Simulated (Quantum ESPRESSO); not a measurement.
## Ce: parallel and opposed starts

A self-consistent run ends on one state, which hangs on the start. Several orders of Ce are started in Quantum ESPRESSO and their energies compared.

Program: Quantum ESPRESSO 7.5. Level of theory: PBE with U = 6 eV on Ce f (atomic projectors); plane waves with SSSP 1.3 efficiency PBE potentials, no spin-orbit coupling. Results are calculated unless marked as measured.

## Step 1: The starting structure

Symmetry: Fm-3m, No. 225, cubic system. Conventional cell: a = 5.161 Å, b = 5.161 Å, c = 5.161 Å, α = 90.00°, β = 90.00°, γ = 90.00°. Nearest to Ce lie 12 Ce at 3.65 Å.

Structure file:

```cif
data_structure
_symmetry_space_group_name_H-M 'Fm-3m'
_symmetry_Int_Tables_number 225
_cell_length_a 5.1612
_cell_length_b 5.1612
_cell_length_c 5.1612
_cell_angle_alpha 90.000
_cell_angle_beta 90.000
_cell_angle_gamma 90.000
_cell_volume 137.48
loop_
_atom_site_label
_atom_site_type_symbol
_atom_site_symmetry_multiplicity
_atom_site_Wyckoff_symbol
_atom_site_fract_x
_atom_site_fract_y
_atom_site_fract_z
_atom_site_occupancy
Ce1 Ce 4 a 0.00000 0.00000 0.00000 1
```

The cell comes from the Crystallography Open Database.

## Step 2: Start 1: ferro +

The signs are those of the starting moments on the seeded atoms, the atoms that are given a moment.

File pw.in:

```
&CONTROL
  calculation = 'scf'
  prefix = 'pwscf'
  outdir = './tmp'
  pseudo_dir = './pseudo'
  disk_io = 'nowf'
/
&SYSTEM
  ibrav = 0
  nat = 1
  ntyp = 1
  ecutwfc = 50
  ecutrho = 400
  nbnd = 12
  occupations = 'smearing'
  smearing = 'fd'
  degauss = 0.00734986
  nspin = 2
  starting_magnetization(1) = 0.0833
/
&ELECTRONS
  conv_thr = 2d-09
  electron_maxstep = 150
  mixing_beta = 0.3
/
ATOMIC_SPECIES
Ce    140.1160 Ce.paw.z_12.atompaw.wentzcovitch.v1.2.upf
CELL_PARAMETERS bohr
   0.0000000000    4.8766272372    4.8766272372
   4.8766272372    0.0000000000    4.8766272372
   4.8766272372    4.8766272372    0.0000000000
ATOMIC_POSITIONS crystal
Ce      0.0000000000    0.0000000000    0.0000000000
K_POINTS automatic
10 10 10 0 0 0
HUBBARD {atomic}
U Ce-4f 6.0000
```

Launch:

```bash
$ OMP_NUM_THREADS=1 mpirun -n 2 pw.x -nk 2 -in pw.in > pw.out
```

The log of the run:

```text
Program PWSCF v.7.5 starts
     [... lines left out ...]
     number of atoms/cell      =            1
     [... lines left out ...]
     number of electrons       =        12.00
     number of Kohn-Sham states=           12
     kinetic-energy cutoff     =      50.0000  Ry
     charge density cutoff     =     400.0000  Ry
     scf convergence threshold =      2.0E-09
     [... lines left out ...]
     48 Sym. Ops., with inversion, found
     [... lines left out ...]
     number of k points=    47  Fermi-Dirac smearing, width (Ry)=  0.0073
     [... lines left out ...]
     iteration #135     ecut=    50.00 Ry     beta= 0.30
     [... lines left out ...]
[key lines of the parts left out:]
total energy              =    -481.84007560 Ry
total magnetization       =     0.70 Bohr mag/cell
```

The job ended after 5.6 min (2 MPI ranks of Arm Neoverse V2, shared host; peak memory 0.45 GiB).

Residual by cycle:

cycle, log10 residual and a bar from the least value:
```
        1        0.7 ##############################
       13       -1.4 ###################
       25       -4.8 ###
       37       -4.9 ##
       49       -5.2 
       61       -4.7 ###
       74       -5.3 
       86       -5.3 
       98       -4.5 ####
      110       -4.1 ######
      122       -5.2 #
      134       -4.8 ###
```

The run was cut off at its time limit.

After 134 cycles the residual stands at 1.7e-5.

## Step 3: Start 2: antiferro q=(0,0,1/2) +−

The cell is doubled to 2 atoms to hold this order. The wavevector q is in fractions of the reciprocal vectors of the crystal's primitive cell, as the cells of these inputs are built from it; moments change sign between cells as cos(2π q·R).

File pw.in:

```
&CONTROL
  calculation = 'scf'
  prefix = 'pwscf'
  outdir = './tmp'
  pseudo_dir = './pseudo'
  disk_io = 'nowf'
/
&SYSTEM
  ibrav = 0
  nat = 2
  ntyp = 2
  ecutwfc = 50
  ecutrho = 400
  nbnd = 19
  occupations = 'smearing'
  smearing = 'fd'
  degauss = 0.00734986
  nspin = 2
  starting_magnetization(1) = 0.0833
  starting_magnetization(2) = -0.0833
/
&ELECTRONS
  conv_thr = 4d-09
  electron_maxstep = 150
  mixing_beta = 0.3
/
ATOMIC_SPECIES
Ce1   140.1160 Ce.paw.z_12.atompaw.wentzcovitch.v1.2.upf
Ce2   140.1160 Ce.paw.z_12.atompaw.wentzcovitch.v1.2.upf
CELL_PARAMETERS bohr
   0.0000000000    4.8766272372    4.8766272372
   4.8766272372    0.0000000000    4.8766272372
   9.7532544744    9.7532544744    0.0000000000
ATOMIC_POSITIONS crystal
Ce1     0.0000000000    0.0000000000    0.0000000000
Ce2     0.0000000000    0.0000000000    0.5000000000
K_POINTS automatic
10 10 5 0 0 0
HUBBARD {atomic}
U Ce1-4f 6.0000
U Ce2-4f 6.0000
```

The log of the run:

```text
[banner, memory and clock lines left out]
Program PWSCF v.7.5 starts

     file Ce.paw.z_12.atompaw.wentzcovitch.v1.2.upf: wavefunction(s)  6S 0P 5D 0D 4F 0F renormalized
     file Ce.paw.z_12.atompaw.wentzcovitch.v1.2.upf: wavefunction(s)  6S 0P 5D 0D 4F 0F renormalized
     Message from routine setup:
     using ibrav=0 with symmetry is DISCOURAGED, use correct ibrav instead

     bravais-lattice index     =            0
     lattice parameter (alat)  =       6.8966  a.u.
     unit-cell volume          =     463.8939 (a.u.)^3
     number of atoms/cell      =            2
     number of atomic types    =            2
     number of electrons       =        24.00
     number of Kohn-Sham states=           19
     kinetic-energy cutoff     =      50.0000  Ry
     charge density cutoff     =     400.0000  Ry
     scf convergence threshold =      4.0E-09
     mixing beta               =       0.3000
     number of iterations used =            8  plain     mixing
     Exchange-correlation= SLA PW PBX PBC
                           (   1   4   3   4   0   0   0)
     Hubbard projectors: atomic
     Hubbard parameters of DFT+U (Dudarev formulation) in eV:
     U(Ce1-4f) =  6.0000
     U(Ce2-4f) =  6.0000

     Internal variables: lda_plus_u =T, lda_plus_u_kind = 0

     Internal variables: orbital_resolved =F, hub_pot_fix =F, apply_U = F

     celldm(1)=   6.896592  celldm(2)=   0.000000  celldm(3)=   0.000000
     celldm(4)=   0.000000  celldm(5)=   0.000000  celldm(6)=   0.000000

     crystal axes: (cart. coord. in units of alat)
               a(1) = (   0.000000   0.707107   0.707107 )
               a(2) = (   0.707107   0.000000   0.707107 )
               a(3) = (   1.414214   1.414214   0.000000 )

     reciprocal axes: (cart. coord. in units 2 pi/alat)
               b(1) = ( -0.707107  0.707107  0.707107 )
               b(2) = (  0.707107 -0.707107  0.707107 )
               b(3) = (  0.353553  0.353553 -0.353553 )

     PseudoPot. # 1 for Ce read from file:
     Ce.paw.z_12.atompaw.wentzcovitch.v1.2.upf
     Pseudo is Projector augmented-wave + core cor, Zval = 12.0

     PseudoPot. # 2 for Ce read from file:
     Ce.paw.z_12.atompaw.wentzcovitch.v1.2.upf
     Pseudo is Projector augmented-wave + core cor, Zval = 12.0

     atomic species   valence    mass     pseudopotential
     Ce1              12.00   140.11600     Ce( 1.00)
     Ce2              12.00   140.11600     Ce( 1.00)

     Starting magnetic structure
     atomic species   magnetization
     Ce1             0.083
     Ce2            -0.083

     12 Sym. Ops., with inversion, found

   Cartesian axes

     site n.     atom                  positions (alat units)
         1        Ce1    tau(   1) = (   0.0000000   0.0000000   0.0000000  )
         2        Ce2    tau(   2) = (   0.7071068   0.7071068   0.0000000  )

     number of k points=    58  Fermi-Dirac smearing, width (Ry)=  0.0073
                       cart. coord. in units 2pi/alat
        k(    1) = (   0.0000000   0.0000000   0.0000000), wk =   0.0020000
        k(    2) = (   0.0707107   0.0707107  -0.0707107), wk =   0.0040000
        k(    3) = (   0.1414214   0.1414214  -0.1414214), wk =   0.0040000
        k(    4) = (   0.0707107  -0.0707107   0.0707107), wk =   0.0120000
        k(    5) = (   0.1414214  -0.0000000   0.0000000), wk =   0.0120000
        [... 53 further k-points ...]

     Dense  grid:    62489 G-vectors     FFT dimensions: (  45,  45,  90)

     Smooth grid:    22071 G-vectors     FFT dimensions: (  32,  32,  64)

     Generating pointlists ...
     new r_m :   0.4125 (alat units)  2.8448 (a.u.) for type    1
     new r_m :   0.4125 (alat units)  2.8448 (a.u.) for type    2

     Initial potential from superposition of free atoms

     starting charge      23.9860, renormalised to      24.0000

     STARTING HUBBARD OCCUPATIONS:

     =================== HUBBARD OCCUPATIONS ===================
     ------------------------ ATOM    1 ------------------------
     Tr[ns(  1)] (up, down, total) =   1.00000  0.00000  1.00000
     Atomic magnetic moment for atom   1 =   1.00000
     [... lines left out ...]
     ------------------------ ATOM    2 ------------------------
     Tr[ns(  2)] (up, down, total) =   0.00000  1.00000  1.00000
     Atomic magnetic moment for atom   2 =  -1.00000
     [... lines left out ...]
     Number of occupied Hubbard levels =    2.0000

     Atomic wfc used for Hubbard projectors are NOT orthogonalized

     Starting wfcs are   64 randomized atomic wfcs
     Checking if some PAW data can be deallocated...

     Self-consistent Calculation

     iteration #  1     ecut=    50.00 Ry     beta= 0.30
     Davidson diagonalization with overlap
     ethr =  1.00E-02,  avg # of iterations =  2.4

     =================== HUBBARD OCCUPATIONS ===================
     ------------------------ ATOM    1 ------------------------
     Tr[ns(  1)] (up, down, total) =   1.16602  0.02992  1.19594
     Atomic magnetic moment for atom   1 =   1.13610
     [... lines left out ...]
     ------------------------ ATOM    2 ------------------------
     Tr[ns(  2)] (up, down, total) =   0.03285  0.10172  0.13457
     Atomic magnetic moment for atom   2 =  -0.06888
     [... lines left out ...]
     Number of occupied Hubbard levels =    1.3305

     total energy              =    -955.96172291 Ry
     estimated scf accuracy    <       0.57959730 Ry

     total magnetization       =     1.10 Bohr mag/cell
     absolute magnetization    =     1.66 Bohr mag/cell

     iteration #  2     ecut=    50.00 Ry     beta= 0.30
     Davidson diagonalization with overlap
     ethr =  2.41E-03,  avg # of iterations =  4.5

     total energy              =    -956.72624024 Ry
     estimated scf accuracy    <       6.21974147 Ry

     total magnetization       =    -2.77 Bohr mag/cell
     absolute magnetization    =     3.40 Bohr mag/cell

     [... further iterations left out ...]

     iteration # 84     ecut=    50.00 Ry     beta= 0.30
     Davidson diagonalization with overlap
     ethr =  1.79E-10,  avg # of iterations =  2.5

     negative rho (up, down):  3.679E-03 3.689E-03

     total energy              =    -963.85605144 Ry
     estimated scf accuracy    <       0.00000008 Ry

     total magnetization       =     0.16 Bohr mag/cell
     absolute magnetization    =     2.35 Bohr mag/cell

     iteration # 85     ecut=    50.00 Ry     beta= 0.30
     Davidson diagonalization with overlap
     ethr =  1.79E-10,  avg # of iterations =  3.3

     negative rho (up, down):  3.679E-03 3.690E-03

     Magnetic moment per site  (integrated on atomic sphere of radius R)
     atom   1 (R=0.412)  charge= 10.4579  magn=  1.1297
     atom   2 (R=0.412)  charge= 10.4515  magn= -1.0304

     End of self-consistent calculation

     =================== HUBBARD OCCUPATIONS ===================
     ------------------------ ATOM    1 ------------------------
     Tr[ns(  1)] (up, down, total) =   1.07841  0.02238  1.10079
     Atomic magnetic moment for atom   1 =   1.05603
     [... lines left out ...]
     ------------------------ ATOM    2 ------------------------
     Tr[ns(  2)] (up, down, total) =   0.02576  1.01754  1.04330
     Atomic magnetic moment for atom   2 =  -0.99177
     [... lines left out ...]
     Number of occupied Hubbard levels =    2.1441

     Number of k-points >= 100: set verbosity='high' to print the bands.

     the Fermi energy is    12.1929 ev

!    total energy              =    -963.85605145 Ry
     total all-electron energy =      -963.856051 Ry
     estimated scf accuracy    <          2.1E-09 Ry
     smearing contrib. (-TS)   =      -0.01341266 Ry
     internal energy E=F+TS    =    -963.84263878 Ry

     The total energy is F=E-TS. E is the sum of the following terms:
     one-electron contribution =     -12.63703524 Ry
     hartree contribution      =      21.35006363 Ry
     xc contribution           =     -27.55303024 Ry
     ewald contribution        =    -135.38458171 Ry
     Hubbard energy            =       0.13011145 Ry
     one-center paw contrib.   =    -809.74816668 Ry

     total magnetization       =     0.16 Bohr mag/cell
     absolute magnetization    =     2.35 Bohr mag/cell

     convergence has been achieved in  85 iterations
```

Wall time 10 min (2 MPI ranks); peak memory 0.9 GiB; 20 min of CPU time.

Spin moment in the atom's sphere by atom:

```csv
atom,spin moment in the atom's sphere (μB)
Ce1,1.13
Ce2,-1.03
```

Read from the output:

```yaml
smearing_term_ts: 0.1825 eV
magnetization: 0.164 μB
absolute_magnetization: 2.348 μB
final_state: antiferromagnetic
```

Spin density in the ac plane at fractional y = 0.000, with atoms of Ce within 0.2 Å of it.

Ten even steps from '_' (-1.3 e/Å³) to '@' (1.4 e/Å³), each cell a mean:
```
@@%%**++==============++**%%
******++++============++++**
++++++++++++============++++
++======++================++
============================
============================
============================
============================
============================
========================----
::======================::..
__::====================::__
__..--====================::
--::========================
==--========================
============================
============================
============================
============================
============================
++++==============++++++==++
**++++============++++**++++
%%**++==============++**##%%
@@##++================++##@@
```
Columns run along a (3.6 Å), rows up along c (7.3 Å). Atoms in or near the plane, at fractional coordinates: Ce at (0.00, 0.00), Ce at (0.00, 0.50).

Valence density in the ac plane at fractional y = 0.000, with atoms of Ce within 0.2 Å of it. It is the smooth field of the valence electrons, not physical close to the nuclei.

Ten even steps from '_' (0.1 e/Å³) to '@' (2.3 e/Å³), each cell a mean:
```
**##@@**::__________::++@@%%
@@%%@@##--..__________::**@@
**####++--..____________::==
::----::..________________..
____________________________
____________________________
____________________________
____________________........
--..______________..--++++==
##==::____________::++##@@@@
##%%++::__________::++%%%%##
++%%%%==..________..==##%%++
**##%%**::__________::++%%##
%%@@%%**--..__________::++##
**%%##++::..____________::==
::----::..________________..
____________________________
____________________________
____________________________
____________________........
--..______________..--++++==
%%++::____________::**%%%%%%
@@@@++::__________::**@@@@##
++%%%%==..________..==%%%%++
```
Columns run along a (3.6 Å), rows up along c (7.3 Å). Atoms in or near the plane, at fractional coordinates: Ce at (0.00, 0.00), Ce at (0.00, 0.50).

## Step 4: Start 3: antiferro q=(0,1/2,1/2) +−

The cell is doubled to 2 atoms to hold this order.

Edit pw.in of step 3 so:

```diff
@@ -31,9 +31,9 @@
    0.0000000000    4.8766272372    4.8766272372
-   4.8766272372    0.0000000000    4.8766272372
-   9.7532544744    9.7532544744    0.0000000000
+   9.7532544744    0.0000000000    9.7532544744
+   9.7532544744    4.8766272372    4.8766272372
 ATOMIC_POSITIONS crystal
 Ce1     0.0000000000    0.0000000000    0.0000000000
-Ce2     0.0000000000    0.0000000000    0.5000000000
+Ce2     0.0000000000    0.5000000000    0.0000000000
 K_POINTS automatic
-10 10 5 0 0 0
+10 5 10 0 0 0
 HUBBARD {atomic}
```

The log of the run:

```text
     [... lines left out ...]
Program PWSCF v.7.5 starts
     [... lines left out ...]
     number of atoms/cell      =            2
     [... lines left out ...]
     number of electrons       =        24.00
     number of Kohn-Sham states=           19
     kinetic-energy cutoff     =      50.0000  Ry
     charge density cutoff     =     400.0000  Ry
     scf convergence threshold =      4.0E-09
     [... lines left out ...]
     16 Sym. Ops., with inversion, found
     [... lines left out ...]
     number of k points=    63  Fermi-Dirac smearing, width (Ry)=  0.0073
     [... lines left out ...]
     iteration # 63     ecut=    50.00 Ry     beta= 0.30
     [... lines left out ...]
     Magnetic moment per site  (integrated on atomic sphere of radius R)
     atom   1 (R=0.412)  charge= 10.4559  magn= -1.0132
     atom   2 (R=0.412)  charge= 10.4509  magn=  1.0671
     [... lines left out ...]
     Tr[ns(  1)] (up, down, total) =   0.02648  1.01601  1.04250
     [... lines left out ...]
     Tr[ns(  2)] (up, down, total) =   1.03544  0.02454  1.05998
     [... lines left out ...]
     the Fermi energy is    12.1981 ev
!    total energy              =    -963.83754180 Ry
     [... lines left out ...]
     estimated scf accuracy    <          3.2E-09 Ry
     smearing contrib. (-TS)   =      -0.01515865 Ry
     [... lines left out ...]
     total magnetization       =     0.09 Bohr mag/cell
     absolute magnetization    =     2.17 Bohr mag/cell
     convergence has been achieved in  63 iterations
```

Elapsed: 10 min, on 2 MPI ranks; peak memory 0.94 GiB; 21 min of CPU time.

Spin moment in the atom's sphere by atom:

```csv
atom,spin moment in the atom's sphere (μB)
Ce1,-1.01
Ce2,1.07
```

This step gave:

* smearing term TS: 0.2062 eV
* magnetization: 0.089 μB
* absolute magnetization: 2.167 μB
* final state: antiferromagnetic

## Step 5: Run 4 (no spin polarisation)

File pw.in:

```
&CONTROL
  calculation = 'scf'
  prefix = 'pwscf'
  outdir = './tmp'
  pseudo_dir = './pseudo'
  disk_io = 'nowf'
/
&SYSTEM
  ibrav = 0
  nat = 1
  ntyp = 1
  ecutwfc = 50
  ecutrho = 400
  nbnd = 12
  occupations = 'smearing'
  smearing = 'fd'
  degauss = 0.00734986
/
&ELECTRONS
  conv_thr = 2d-09
  electron_maxstep = 150
  mixing_beta = 0.3
/
ATOMIC_SPECIES
Ce    140.1160 Ce.paw.z_12.atompaw.wentzcovitch.v1.2.upf
CELL_PARAMETERS bohr
   0.0000000000    4.8766272372    4.8766272372
   4.8766272372    0.0000000000    4.8766272372
   4.8766272372    4.8766272372    0.0000000000
ATOMIC_POSITIONS crystal
Ce      0.0000000000    0.0000000000    0.0000000000
K_POINTS automatic
10 10 10 0 0 0
HUBBARD {atomic}
U Ce-4f 6.0000
```

The log of the run:

```text
     [... lines left out ...]
Program PWSCF v.7.5 starts
     [... lines left out ...]
     number of atoms/cell      =            1
     [... lines left out ...]
     number of electrons       =        12.00
     number of Kohn-Sham states=           12
     kinetic-energy cutoff     =      50.0000  Ry
     charge density cutoff     =     400.0000  Ry
     scf convergence threshold =      2.0E-09
     [... lines left out ...]
     48 Sym. Ops., with inversion, found
     [... lines left out ...]
     number of k points=    47  Fermi-Dirac smearing, width (Ry)=  0.0073
     [... lines left out ...]
     iteration # 40     ecut=    50.00 Ry     beta= 0.30
     [... lines left out ...]
     Tr[ns(  1)] =   0.98629
     [... lines left out ...]
     the Fermi energy is    12.1776 ev
!    total energy              =    -481.86960321 Ry
     [... lines left out ...]
     estimated scf accuracy    <          5.4E-10 Ry
     smearing contrib. (-TS)   =      -0.00777823 Ry
     [... lines left out ...]
     convergence has been achieved in  40 iterations
```

Wall time 43 s (2 MPI ranks); peak memory 0.37 GiB.

Numbers from this step:

```yaml
smearing_term_ts: 0.1058 eV
final_state: non-magnetic (no spin polarisation)
```

[end of part 1 of 2]

[Logs and program files are shortened in this print: banners, set-up blocks, solver, clock and traceback lines can be left out without a mark of their own.]

[Logs are printed without paths, hosts, clocks, repeated set-up lines and the standing remarks that a program may print on its own settings, such as how far it seeks lower states.]

[Hosts, paths, dates, database ids (printed as entryN), source tags and the programs' standing remarks are cut or masked in the printed files.]

[Where a cell is said to come from a database of computed structures, the database is the Materials Project.]
